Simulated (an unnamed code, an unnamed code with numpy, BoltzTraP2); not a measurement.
# CsCuI2 (invented, alpha-NaFeO2 type): deformation potentials from strained cells, part 2 of 2

Wanted: volume and shear deformation potentials of CsCuI2 (invented, alpha-NaFeO2 type), with elastic constants from the same runs. The cell was relaxed beforehand at this level; its volume lies 15.2 % under that of the starting entry.

unnamed code; DFT PBEsol, scalar-relativistic, plane waves, PAW.

So far. Step 5 (Strained cell: uniform, -0.5 %): The pressure is 0.42 GPa.

## (9) Strained cell: along z, -0.5 %

The opposite sign, so that central differences cancel the even orders.

The cell differs from the one that the last finished run ended in (a 8.685 → 8.606 Å, b 8.685 → 8.606 Å, c 8.685 → 8.606 Å, α 29.0 → 29.3°, β 29.0 → 29.3°, γ 29.0 → 29.3°).

File input.yaml:

```yaml
crystal:
  lattice:
    - [2.1760694244, 1.2563542679, 8.2312736744]
    - [-2.1760694244, 1.2563542679, 8.2312736744]
    - [0.0, -2.5127085359, 8.2312736744]
  atoms:
    - { symbol: Cs, position: [1.0, 0.0, 0.0] }
    - { symbol: Cu, position: [0.5, 0.5, 0.5] }
    - { symbol: I, position: [0.2246214725, 0.2246214725, 0.2246214725] }
    - { symbol: I, position: [0.7753785275, 0.7753785275, 0.7753785275] }
kpoints:
  mp_grid: { grid: [6, 6, 6] }
hamiltonian:
  xc: pbesol
scf:
  occupations: { method: gaussian, width: 0.01 }
  n_extra_bands: 8
output:
  forces: true
  stress: true
  eigenvalues: true
  eigenstates:
    kpoints:
      - [0.0, 0.0, 0.0]
      - [0.0, 0.5, 0.5]
      - [0.5, 0.0, 0.5]
      - [0.5, 0.5, 0.0]
      - [0.5, 0.5, 0.5]
  write_potential: true
  volumetric_format: npy
relax:
  adjacent_minimum: "off"
  f_tol: 0.002
  max_steps: 30
```

Started as:

```
$ dft run input.yaml --threads 2 --pin off --max-ram 5120MiB --backend cpu --events-out ev --progress --plain --runs-dir out
```

Numbers of over 12 decimals in the logs are rounded to 6 here.

The log of the run:

```text
[...]
Crystal: 4 atoms, lattice volume = 135.022 Å³
Basis set: ecut = 420 eV, 2655 PW (Γ), FFT grids on a1−a2, a2, −a2+a3, exchange–correlation on 60×120×60 points (8 copies of the dense FFT grid, shifted against one another)
Bands: 39, of which v1, the nominal top of the filled ones, is band 31 counted from 1 (30 counted from 0)
Symmetry: 12 space group operations
[...]
--- Relaxed structure (3 steps of the walk, 3 accepted, 0 SCFs on fresh bases) ---
  F+E_penalty+E_count = -27041.50781178 eV   max|allowed force component| = 1.267e-5 eV/Å
  atoms:
    - { symbol: Cs, position: [1.000000, -1.1102230246251565e-16, 0.0] }
    - { symbol: Cu, position: [0.5, 0.5, 0.5] }
    - { symbol: I, position: [0.224678, 0.224678, 0.224678] }
    - { symbol: I, position: [0.775322, 0.775322, 0.775322] }
[key lines of the parts left out:]
SCF converged after 5 iterations
Free energy (F): -27041.507812 eV
Fermi energy:    8.262452 eV
P = ⅓ Tr σ = 0.1648 GPa (1.648 kbar)
```

It took 9.3 s on 2 threads of Intel Xeon 6975P-C (Granite Rapids), shared host; peak memory 0.58 GiB; 18 s of CPU time.

From the run's Fermi level; bands 1 to 31 are filled. Levels at the listed points:

```
 k1   k2   k3  band 29 (eV)  band 30 (eV)  band 31 (eV)  band 32 (eV)  band 33 (eV)  band 34 (eV)
  0    0    0        -1.676       -0.7594       -0.7594        0.6826         2.222         2.631
  0  0.5  0.5        -1.739        -1.068       -0.8263         1.138         1.535         3.452
0.5    0  0.5        -1.739        -1.068       -0.8263         1.138         1.535         3.452
0.5  0.5    0        -1.739        -1.068       -0.8263         1.138         1.535         3.452
0.5  0.5  0.5        -1.663       -0.6827       -0.6827         1.517         1.988         2.652
```

## (10) Deformation potentials

Levels of different cells share no zero. Differences between bands need none; single edges are taken against a deep semicore band.

This step: DFT PBEsol, scalar-relativistic, plane waves, PAW (unnamed code with numpy post-processing).

Numbers from this step:

- modulus for uniform scaling (Voigt): 26.2 GPa
- conduction volume potential: -4.314 eV, from the deepest semicore band
- valence volume potential: -2.095 eV, from the deepest semicore band
- longitudinal constants: 15.1, 15.1, 53.6 GPa, along x, y and z of the run's Cartesian frame, ions relaxed
- effective acoustic potentials: 5.59, 2.63 eV, electrons and holes, as the scattering model takes them: the volume part, with a shear part where a uniaxial potential or b and d were obtained; below cubic symmetry the r.m.s. over the strain directions that were run, each counted once
- bulk modulus: 24.7 GPa
- volume deformation potential of the gap: -2.219 eV, dE_gap/dlnV
- pressure coefficient of the gap: 46.1 meV/GPa

Central differences at +-0.005; hydro per unit volume strain; mean over a degenerate set; potential at the nuclei: smooth potential under a Gaussian of 0.2 Å, mean over atoms; neither reference gives absolute potentials. Deformation, by row:

```
strain        band  point  kx (Å⁻¹)  ky (Å⁻¹)  kz (Å⁻¹)  dE/d(strain), from the electrostatic potential at the nuclei (eV)  the same from the deepest semicore band (eV)  lowest branch less the mean (eV)  highest branch less the mean (eV)
 hydro  conduction      Γ         0         0         0                                                                  -                                        -4.314                                 -                                  -
 hydro  conduction      F     0.722     0.417    -0.253                                                                  -                                        -1.774                                 -                                  -
 hydro     valence      T         0         0     -0.38                                                                  -                                        -2.095                                 0                                  0
    xx  conduction      Γ         0         0         0                                                                  -                                         -2.75                                 -                                  -
    xx  conduction      F     0.722     0.417    -0.253                                                                  -                                         0.948                                 -                                  -
    xx  conduction      F         0    -0.834    -0.253                                                                  -                                        -1.305                                 -                                  -
    xx     valence      T         0         0     -0.38                                                                  -                                        -2.381                            -2.479                              2.479
    zz  conduction      Γ         0         0         0                                                                  -                                        -7.412                                 -                                  -
    zz  conduction      F     0.722     0.417    -0.253                                                                  -                                        -5.591                                 -                                  -
    zz     valence      T         0         0     -0.38                                                                  -                                        -1.414                                 0                                  0
```

One per cent more volume, by uniform scaling, moves the gap of 1.34 eV by -22 meV.

## (11) What came out

| Quantity | Value |
| --- | --- |
| modulus for uniform scaling (Voigt) | 26.2 GPa |
| conduction volume potential | -4.314 eV, from the deepest semicore band |
| valence volume potential | -2.095 eV, from the deepest semicore band |
| longitudinal constants | 15.1, 15.1, 53.6 GPa, along x, y and z of the run's Cartesian frame, ions relaxed |
| effective acoustic potentials | 5.59, 2.63 eV, electrons and holes, as the scattering model takes them: the volume part, with a shear part where a uniaxial potential or b and d were obtained; below cubic symmetry the r.m.s. over the strain directions that were run, each counted once |
| bulk modulus | 24.7 GPa |
| volume deformation potential of the gap | -2.219 eV, dE_gap/dlnV |
| pressure coefficient of the gap | 46.1 meV/GPa |

The gap changes by -2.22 eV per unit of uniform volume strain, and by 46 meV per GPa of hydrostatic pressure. Uniform shrinking of the cell opens the gap. Pressure strains the axes unevenly, so the pressure coefficient follows from the strain along each axis and is not the volume potential over the bulk modulus. Differences between bands need no reference. Shifts of a single edge depend on the reference, and the one used here is not absolute. Spin–orbit coupling is left out, which can shift and split bands of the heavier elements. The structure was built on a prototype and is not known to exist; its stability against other structures was not tested. A zone-centre mode is imaginary: this structure is unstable and would distort. An elastic constant combination is negative: this structure is mechanically unstable. Below cubic symmetry pressure strains the axes unequally, so the pressure coefficient is built from the potentials along the axes and differs from −a/B.

[Launcher and loader lines and one remark on files are left out of these logs.]

[Logs are printed without paths, hosts, clocks, repeated set-up lines and the standing remarks that a program may print on its own settings, such as how far it seeks lower states.]

[Hosts, paths, dates, database ids (printed as entryN), source tags and the programs' standing remarks are cut or masked in the printed files.]
